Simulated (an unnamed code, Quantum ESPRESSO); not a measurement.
# AgSb (Pm-3m): what goes wrong in a phonon run

Aim: a sound run on AgSb (Pm-3m), then inputs with one fault each.

Main program and level: Quantum ESPRESSO 7.5; DFT LDA, scalar-relativistic, plane waves, JTH PAW pseudopotentials.

The structure was built from a prototype and need not be the compound's stable phase.

### Step 1. Set-up

It takes space group Pm-3m (No. 221, cubic). The conventional cell has a = 3.477 Å, b = 3.477 Å, c = 3.477 Å, α = 90.00°, β = 90.00°, γ = 90.00°. Nearest to Ag lie 8 Sb at 3.01 Å. Nearest to Sb lie 8 Ag at 3.01 Å. Farther neighbours are not listed.

### Step 2. Ground state

Perturbation theory inherits every error of the wavefunctions, so the threshold is set near the limit of the arithmetic. Occupations are smeared.

scf.in

```
&CONTROL
  calculation = 'scf'
  prefix      = 'x'
  outdir      = './tmp'
  pseudo_dir  = './pseudo'
  tprnfor     = .true.
  tstress     = .true.
/
&SYSTEM
  ibrav       = 1
  celldm(1)   = 6.57101527
  nat         = 2
  ntyp        = 2
  ecutwfc     = 40.0
  ecutrho     = 200.0
  occupations = 'smearing'
  smearing    = 'mv'
  degauss     = 0.02
/
&ELECTRONS
  conv_thr         = 1.0d-12
  mixing_beta      = 0.7
  electron_maxstep = 100
/
ATOMIC_SPECIES
 Ag    107.8682  Ag.upf
 Sb    121.7600  Sb.upf
ATOMIC_POSITIONS crystal
 Ag     0.000000000   0.000000000   0.000000000
 Sb     0.500000000   0.500000000   0.500000000
K_POINTS automatic
 10 10 10 0 0 0
```

Started as:

```sh
$ OMP_NUM_THREADS=1 mpirun -n 4 pw.x -nk 4 -in scf.in > scf.out
```

The program printed:

```text
[banners, grids, parts of the stress and lines that vanish by symmetry left out]
Program PWSCF v.7.5
     file Ag.upf: wavefunction(s)  0S 5P 0P 4D 0D renormalized
     file Sb.upf: wavefunction(s)  0S 0P 4D 0D renormalized
[...]
kinetic-energy cutoff     =      40.0000  Ry
     charge density cutoff     =     200.0000  Ry
     scf convergence threshold =      1.0E-12
[...]
Exchange-correlation= SLA PW NOGX NOGC
                           (   1   4   0   0   0   0   0)
[...]
48 Sym. Ops., with inversion, found
[...]
number of k points=    56  Marzari-Vanderbilt smearing, width (Ry)=  0.0200
[...]
End of self-consistent calculation
[...]
the Fermi energy is    13.2708 ev
!    total energy              =    -810.34806145 Ry
[...]
convergence has been achieved in  11 iterations
[...]
atom    1 type  1   force =     0.00000000    0.00000000    0.00000000
     atom    2 type  2   force =     0.00000000    0.00000000    0.00000000
     Total force =     0.000000     Total SCF correction =     0.000000
[...]
total   stress  (Ry/bohr**3)                   (kbar)     P=        0.08
[...]
XML data file, charge density, pseudopotentials, collected wavefunctions

   JOB DONE.
```

Wall time 7.8 s (4 MPI ranks of Arm Neoverse V1, shared host).

Read from the output:

```
volume per atom   : 21.02 Å³
pressure          : 0.008 GPa
gap on the k-mesh : 0 eV
```

The cell stands at 0.008 GPa, close enough for phonons.

### Step 3. Linear response on the mesh

Linear response treats each wavevector in the unit cell, with no supercell; the 2×2×2 mesh fixes the range of the force constants to be had.

ph.in

```
phonons
&INPUTPH
  prefix       = 'x'
  outdir       = './tmp'
  fildyn       = 'x.dyn'
  tr2_ph       = 1.0d-18
  alpha_mix(1) = 0.4
  nmix_ph      = 8
  ldisp        = .true.
  nq1          = 2
  nq2          = 2
  nq3          = 2
/
```

Started as:

```sh
$ OMP_NUM_THREADS=1 mpirun -n 4 ph.x -nk 4 -in ph.in > ph.out
```

The program printed:

```text
[banners, grids, parts of the stress and lines that vanish by symmetry left out]
[banner, memory and clock lines left out]
Program PHONON v.7.5

     ./tmp/x.save/

     file Ag.upf: wavefunction(s)  0S 5P 0P 4D 0D renormalized
     file Sb.upf: wavefunction(s)  0S 0P 4D 0D renormalized

     IMPORTANT: XC functional enforced from input :
     Exchange-correlation= PW
                           (   1   4   0   0   0   0   0)
     Any further DFT definition will be discarded
     Please, verify this is what you really want

     G-vector sticks info

     Check: negative core charge=   -0.000004
     Reading collected, re-writing distributed wavefunctions in ./tmp/

     Dynamical matrices for ( 2, 2, 2)  uniform grid of q-points
     (   4 q-points):
       N         xq(1)         xq(2)         xq(3)
       1   0.000000000   0.000000000   0.000000000
       2   0.000000000   0.000000000  -0.500000000
       3   0.000000000  -0.500000000  -0.500000000
       4  -0.500000000  -0.500000000  -0.500000000

     Number and degeneracy of irreps per q-point
       N         xq(1)         xq(2)         xq(3)   N irreps
       1   0.000000000   0.000000000   0.000000000       2
        3   3
       2   0.000000000   0.000000000  -0.500000000       4
        1   2   1   2
       3   0.000000000  -0.500000000  -0.500000000       4
        1   1   2   2
       4  -0.500000000  -0.500000000  -0.500000000       2
        3   3

     Calculation of q =    0.0000000   0.0000000   0.0000000

     phonons

     bravais-lattice index     =            1
     lattice parameter (alat)  =       6.5710  a.u.
     unit-cell volume          =     283.7249 (a.u.)^3
     number of atoms/cell      =            2
     number of atomic types    =            2
     kinetic-energy cut-off    =      40.0000  Ry
     charge density cut-off    =     200.0000  Ry
     convergence threshold     =      1.0E-18
     beta                      =       0.4000
     number of iterations used =            8
     Exchange-correlation= PW
                           (   1   4   0   0   0   0   0)

     celldm(1)=    6.57102  celldm(2)=    0.00000  celldm(3)=    0.00000
     celldm(4)=    0.00000  celldm(5)=    0.00000  celldm(6)=    0.00000

     crystal axes: (cart. coord. in units of alat)
               a(1) = (  1.0000  0.0000  0.0000 )
               a(2) = (  0.0000  1.0000  0.0000 )
               a(3) = (  0.0000  0.0000  1.0000 )

     reciprocal axes: (cart. coord. in units 2 pi/alat)
               b(1) = (  1.0000  0.0000  0.0000 )
               b(2) = (  0.0000  1.0000  0.0000 )
               b(3) = (  0.0000  0.0000  1.0000 )

     Atoms inside the unit cell:

     Cartesian axes

     site n.  atom      mass           positions (alat units)
        1  Ag    107.8682   tau(    1) = (    0.00000    0.00000    0.00000  )
        2  Sb    121.7600   tau(    2) = (    0.50000    0.50000    0.50000  )

     Computing dynamical matrix for
                    q = (   0.0000000   0.0000000   0.0000000 )

     49 Sym.Ops. (with q -> -q+G )

     G cutoff =  218.7435  (  13517 G-vectors)     FFT grid: ( 30, 30, 30)
     G cutoff =  174.9948  (   9771 G-vectors)  smooth grid: ( 27, 27, 27)

     number of k points=    56  Marzari-Vanderbilt smearing, width (Ry)=  0.0200

     PseudoPot. # 1 for Ag read from file:
     ./pseudo/Ag.upf
     Pseudo is Projector augmented-wave + core cor, Zval = 11.0
     Shape of augmentation charge: BESSEL
     Using radial grid of 1085 points,  6 beta functions with:
                l(1) =   0
                l(2) =   0
                l(3) =   1
                l(4) =   1
                l(5) =   2
                l(6) =   2
     Q(r) pseudized with 0 coefficients

     PseudoPot. # 2 for Sb read from file:
     ./pseudo/Sb.upf
     Pseudo is Projector augmented-wave + core cor, Zval = 15.0
     Shape of augmentation charge: BESSEL
     Using radial grid of 1092 points,  6 beta functions with:
                l(1) =   0
                l(2) =   0
                l(3) =   1
                l(4) =   1
                l(5) =   2
                l(6) =   2
     Q(r) pseudized with 0 coefficients

     Mode symmetry, O_h (m-3m)  point group:

     Atomic displacements:
     There are    2 irreducible representations

     Representation     1      3 modes -  To be done

     Representation     2      3 modes -  To be done

     Alpha used in Ewald sum =   1.9000

     Representation #   1 modes #   1   2   3

     Self-consistent Calculation
      iter #   1   av.it.:   7.4
      thresh= 1.000E-02 alpha_mix =  0.400 |ddv_scf|^2 =  7.977E-06
      iter #   2   av.it.:  11.3
      thresh= 2.824E-04 alpha_mix =  0.400 |ddv_scf|^2 =  5.903E-07
      iter #   3   av.it.:  11.6
      thresh= 7.683E-05 alpha_mix =  0.400 |ddv_scf|^2 =  3.216E-08
      iter #   4   av.it.:  12.0
      thresh= 1.793E-05 alpha_mix =  0.400 |ddv_scf|^2 =  8.981E-10
      iter #   5   av.it.:  12.1
      thresh= 2.997E-06 alpha_mix =  0.400 |ddv_scf|^2 =  5.416E-12
      iter #   6   av.it.:  11.6
      thresh= 2.327E-07 alpha_mix =  0.400 |ddv_scf|^2 =  1.310E-12
      iter #   7   av.it.:  11.7
      thresh= 1.144E-07 alpha_mix =  0.400 |ddv_scf|^2 =  8.157E-15
      iter #   8   av.it.:  11.8
      thresh= 9.032E-09 alpha_mix =  0.400 |ddv_scf|^2 =  5.512E-17
      iter #   9   av.it.:  11.6
      thresh= 7.424E-10 alpha_mix =  0.400 |ddv_scf|^2 =  2.001E-18
      iter #  10   av.it.:  12.2
      thresh= 1.415E-10 alpha_mix =  0.400 |ddv_scf|^2 =  2.150E-21

     End of self-consistent calculation

     Convergence has been achieved

     Representation #   2 modes #   4   5   6

     Self-consistent Calculation
      iter #   1   av.it.:   6.0
      thresh= 1.000E-02 alpha_mix =  0.400 |ddv_scf|^2 =  3.045E-06
      iter #   2   av.it.:  10.7
      thresh= 1.745E-04 alpha_mix =  0.400 |ddv_scf|^2 =  1.840E-07
      iter #   3   av.it.:  10.6
      thresh= 4.289E-05 alpha_mix =  0.400 |ddv_scf|^2 =  5.616E-09
      iter #   4   av.it.:  12.0
      thresh= 7.494E-06 alpha_mix =  0.400 |ddv_scf|^2 =  6.771E-11
[...]
End of self-consistent calculation

     Convergence has been achieved

     Number of q in the star =    1
     List of q in the star:
          1   0.000000000   0.000000000   0.000000000

     Diagonalizing the dynamical matrix

     q = (    0.000000000   0.000000000   0.000000000 )

 **************************************************************************
     freq (    1) =       0.073710 [THz] =       2.458708 [cm-1]
     freq (    2) =       0.073710 [THz] =       2.458708 [cm-1]
     freq (    3) =       0.073710 [THz] =       2.458708 [cm-1]
     freq (    4) =       2.326745 [THz] =      77.611873 [cm-1]
     freq (    5) =       2.326745 [THz] =      77.611873 [cm-1]
     freq (    6) =       2.326745 [THz] =      77.611873 [cm-1]
 **************************************************************************

     Mode symmetry, O_h (m-3m)  point group:

     freq (   1-   3) =          2.5  [cm-1]   --> T_1u G_15  G_4- I
     freq (   4-   6) =         77.6  [cm-1]   --> T_1u G_15  G_4- I

     Calculation of q =    0.0000000   0.0000000  -0.5000000
     [... set-up and bands at k+q left out ...]

     Mode symmetry, D_4h(4/mmm) point group:

     Atomic displacements:
     There are    4 irreducible representations

     Representation     1      1 modes -  To be done

     Representation     2      2 modes -  To be done

     Representation     3      1 modes -  To be done

     Representation     4      2 modes -  To be done

     Message from routine init_vloc:
     Interpolation table for Vloc re-allocated

     Alpha used in Ewald sum =   1.9000

     Representation #   1 mode #   1

     Self-consistent Calculation

[...]
End of self-consistent calculation

     Convergence has been achieved

     Representation #   2 modes #   2   3

     Self-consistent Calculation

[...]
End of self-consistent calculation

     Convergence has been achieved

     Representation #   3 mode #   4

     Self-consistent Calculation

[...]
End of self-consistent calculation

     Convergence has been achieved

     Representation #   4 modes #   5   6

     Self-consistent Calculation

[...]
End of self-consistent calculation

     Convergence has been achieved

     Number of q in the star =    3
     List of q in the star:
          1   0.000000000   0.000000000  -0.500000000
          2   0.000000000  -0.500000000   0.000000000
          3  -0.500000000   0.000000000   0.000000000

     Diagonalizing the dynamical matrix

     q = (    0.000000000   0.000000000  -0.500000000 )

 **************************************************************************
     freq (    1) =       1.075415 [THz] =      35.871977 [cm-1]
     freq (    2) =       1.075415 [THz] =      35.871977 [cm-1]
     freq (    3) =       2.185161 [THz] =      72.889141 [cm-1]
     freq (    4) =       2.185161 [THz] =      72.889141 [cm-1]
     freq (    5) =       2.217456 [THz] =      73.966386 [cm-1]
     freq (    6) =       3.216029 [THz] =     107.275184 [cm-1]
 **************************************************************************

     Mode symmetry, D_4h(4/mmm) point group:

     freq (   1-   2) =         35.9  [cm-1]   --> E_g  X_5  M_5
     freq (   3-   4) =         72.9  [cm-1]   --> E_u  X_5' M_5'
     freq (   5-   5) =         74.0  [cm-1]   --> A_2u X_4' M_4'
     freq (   6-   6) =        107.3  [cm-1]   --> A_1g X_1  M_1

     Calculation of q =    0.0000000  -0.5000000  -0.5000000
     [... set-up and bands at k+q left out ...]

     Mode symmetry, D_4h(4/mmm) point group:

     Atomic displacements:
     There are    4 irreducible representations

     Representation     1      1 modes -  To be done

     Representation     2      1 modes -  To be done

     Representation     3      2 modes -  To be done

     Representation     4      2 modes -  To be done

     Alpha used in Ewald sum =   1.9000

     Representation #   1 mode #   1

     Self-consistent Calculation

[...]
End of self-consistent calculation

     Convergence has been achieved

     Representation #   2 mode #   2

     Self-consistent Calculation

[...]
End of self-consistent calculation

     Convergence has been achieved

     Representation #   3 modes #   3   4

     Self-consistent Calculation

[...]
End of self-consistent calculation

     Convergence has been achieved

     Representation #   4 modes #   5   6

     Self-consistent Calculation

[...]
End of self-consistent calculation

     Convergence has been achieved

     Number of q in the star =    3
     List of q in the star:
          1   0.000000000  -0.500000000  -0.500000000
          2  -0.500000000  -0.500000000   0.000000000
          3  -0.500000000   0.000000000  -0.500000000

     Diagonalizing the dynamical matrix

     q = (    0.000000000  -0.500000000  -0.500000000 )

 **************************************************************************
     freq (    1) =      -1.382532 [THz] =     -46.116298 [cm-1]
     freq (    2) =      -1.382532 [THz] =     -46.116298 [cm-1]
     freq (    3) =       1.267304 [THz] =      42.272721 [cm-1]
     freq (    4) =       1.896652 [THz] =      63.265516 [cm-1]
     freq (    5) =       3.064954 [THz] =     102.235849 [cm-1]
     freq (    6) =       3.064954 [THz] =     102.235849 [cm-1]
 **************************************************************************

     Mode symmetry, D_4h(4/mmm) point group:

     freq (   1-   2) =        -46.1  [cm-1]   --> E_u  X_5' M_5'
     freq (   3-   3) =         42.3  [cm-1]   --> A_2u X_4' M_4'
     freq (   4-   4) =         63.3  [cm-1]   --> B_1u X_2' M_2'
     freq (   5-   6) =        102.2  [cm-1]   --> E_u  X_5' M_5'

     Calculation of q =   -0.5000000  -0.5000000  -0.5000000
     [... set-up and bands at k+q left out ...]

     Mode symmetry, O_h (m-3m)  point group:

     Atomic displacements:
     There are    2 irreducible representations

     Representation     1      3 modes -  To be done

     Representation     2      3 modes -  To be done

     Alpha used in Ewald sum =   1.9000

     Representation #   1 modes #   1   2   3

     Self-consistent Calculation

[...]
End of self-consistent calculation

     Convergence has been achieved

     Representation #   2 modes #   4   5   6

     Self-consistent Calculation

[...]
iter #   3   av.it.:   9.8
      thresh= 3.176E-05 alpha_mix =  0.400 |ddv_scf|^2 =  6.223E-09

      iter #   4   av.it.:  11.0
      thresh= 7.889E-06 alpha_mix =  0.400 |ddv_scf|^2 =  3.384E-11

      iter #   5   av.it.:  10.7
      thresh= 5.817E-07 alpha_mix =  0.400 |ddv_scf|^2 =  3.008E-12

      iter #   6   av.it.:  10.9
      thresh= 1.734E-07 alpha_mix =  0.400 |ddv_scf|^2 =  3.249E-14

      iter #   7   av.it.:  11.4
      thresh= 1.803E-08 alpha_mix =  0.400 |ddv_scf|^2 =  6.855E-17

      iter #   8   av.it.:  10.8
      thresh= 8.279E-10 alpha_mix =  0.400 |ddv_scf|^2 =  1.958E-17

      iter #   9   av.it.:  10.6
      thresh= 4.425E-10 alpha_mix =  0.400 |ddv_scf|^2 =  2.244E-20

     End of self-consistent calculation

     Convergence has been achieved

     Number of q in the star =    1
     List of q in the star:
          1  -0.500000000  -0.500000000  -0.500000000

     Diagonalizing the dynamical matrix

     q = (   -0.500000000  -0.500000000  -0.500000000 )

 **************************************************************************
     freq (    1) =       1.716885 [THz] =      57.269109 [cm-1]
     freq (    2) =       1.716885 [THz] =      57.269109 [cm-1]
     freq (    3) =       1.716885 [THz] =      57.269109 [cm-1]
     freq (    4) =       2.264568 [THz] =      75.537861 [cm-1]
     freq (    5) =       2.264568 [THz] =      75.537861 [cm-1]
     freq (    6) =       2.264568 [THz] =      75.537861 [cm-1]
 **************************************************************************

     Mode symmetry, O_h (m-3m)  point group:

     freq (   1-   3) =         57.3  [cm-1]   --> T_2g G_25' G_5+
     freq (   4-   6) =         75.5  [cm-1]   --> T_1u G_15  G_4-


[key lines of the parts left out:]
the Fermi energy is    13.2708 ev
```

The job ended after 9.9 min (4 MPI ranks).

This step gave:

* largest acoustic frequency at the zone centre before the sum rule: 2.46 cm⁻¹
* highest optical zone-centre mode (no LO-TO term): 77.61 cm⁻¹
* lowest optical zone-centre mode: 77.61 cm⁻¹
* lowest mode on the q mesh (acoustic ones at the zone centre apart): -46.12 cm⁻¹

Frequencies (cm⁻¹) at each irreducible wavevector; negative means imaginary. Frequencies by wavevector:

```
 q (fractions)  star  mode 1  mode 2  mode 3  mode 4  mode 5  mode 6
         0 0 0     1    2.46    2.46    2.46   77.61   77.61   77.61
      0 0 -0.5     3   35.87   35.87   72.89   72.89   73.97   107.3
   0 -0.5 -0.5     3  -46.12  -46.12   42.27   63.27   102.2   102.2
-0.5 -0.5 -0.5     1   57.27   57.27   57.27   75.54   75.54   75.54
```

The acoustic modes at Γ come out as far as 2.5 cm⁻¹ from zero, where they should vanish, a small numerical error.

### Step 4. Zone-centre response: a misspelt key

A fault is put into the input on purpose.

It starts from a fresh copy of the ground state of step 2.

ph.in

```
phonons
&INPUTPH
  prefix       = 'x'
  outdir       = './tmp'
  fildyn       = 'b.dyn'
  tr2_ph       = 1.0d-18
  alpha_mix(1) = 0.4
  nmix_ph      = 8
  tr2ph        = 1.0d-14
/
0.000000000000 0.000000000000 0.000000000000
```

The program printed:

```text
[banner, memory and clock lines left out]
Program PHONON v.7.5

 %%%%%%%%%%%%%%%%%%%%%%%%%%%%%%%%%%%%%%%%%%%%%%%%%%%%%%%%%%%%%%%%%%%%%%%%%%%%%%
     Error in routine  read_namelists (1):
      bad line in namelist &inputph: "  tr2ph        = 1.0d-14" (error could be in the previous line)
 %%%%%%%%%%%%%%%%%%%%%%%%%%%%%%%%%%%%%%%%%%%%%%%%%%%%%%%%%%%%%%%%%%%%%%%%%%%%%%

     stopping ...
```

Wall time 0.48 s (4 MPI ranks).

The program refused the input: “Error in routine read_namelists (1): bad line in namelist &inputph: " tr2ph = 1.0d-14" (error could be in the previous line)”.

The fault: a misspelt key.

The parser knows a fixed set of names; the spelling has to be mended.

### Step 5. Ground state: a ground state far from converged

Edit scf.in of step 2 so:

```diff
@@ -20,5 +20,5 @@
 &ELECTRONS
-  conv_thr         = 1.0d-12
+  conv_thr         = 0.001
   mixing_beta      = 0.7
-  electron_maxstep = 100
+  electron_maxstep = 60
 /
```

Started as:

```sh
$ OMP_NUM_THREADS=1 mpirun -n 4 pw.x -nk 4 -in scf.in > scf.out
```

The program printed:

```text
[banners, grids, parts of the stress and lines that vanish by symmetry left out]
[banner, memory and clock lines left out]
Program PWSCF v.7.5

[...]
kinetic-energy cutoff     =      40.0000  Ry
     charge density cutoff     =     200.0000  Ry
     scf convergence threshold =      1.0E-03
[...]
Exchange-correlation= SLA PW NOGX NOGC
                           (   1   4   0   0   0   0   0)
[...]
48 Sym. Ops., with inversion, found
[...]
number of k points=    56  Marzari-Vanderbilt smearing, width (Ry)=  0.0200
[...]
End of self-consistent calculation
[...]
the Fermi energy is    13.2680 ev
!    total energy              =    -810.34790310 Ry
[...]
convergence has been achieved in   3 iterations
[...]
atom    1 type  1   force =     0.00000000    0.00000000    0.00000000
     atom    2 type  2   force =     0.00000000    0.00000000    0.00000000
     Total force =     0.000000     Total SCF correction =     0.000000
[...]
total   stress  (Ry/bohr**3)                   (kbar)     P=       69.31
[...]
XML data file, charge density, pseudopotentials, collected wavefunctions
```

Elapsed: 3.9 s, on 4 MPI ranks.

The program raised no error, yet the settings are not those of a careful run.

The fault: a ground state far from converged; the pressure is 6.931 GPa against 0.008 GPa in the sound run.

Errors of the wavefunctions pass into the response; the ground state has to be converged as tightly as in the sound run.

(Part 1 of 2 ends here.)

[Host names and launcher messages were left out of these logs when they were recorded.]

[Logs are printed without paths, hosts, clocks, repeated set-up lines and the standing remarks that a program may print on its own settings, such as how far it seeks lower states.]

[Hosts, paths, dates, database ids (printed as entryN), source tags and the programs' standing remarks are cut or masked in the printed files.]
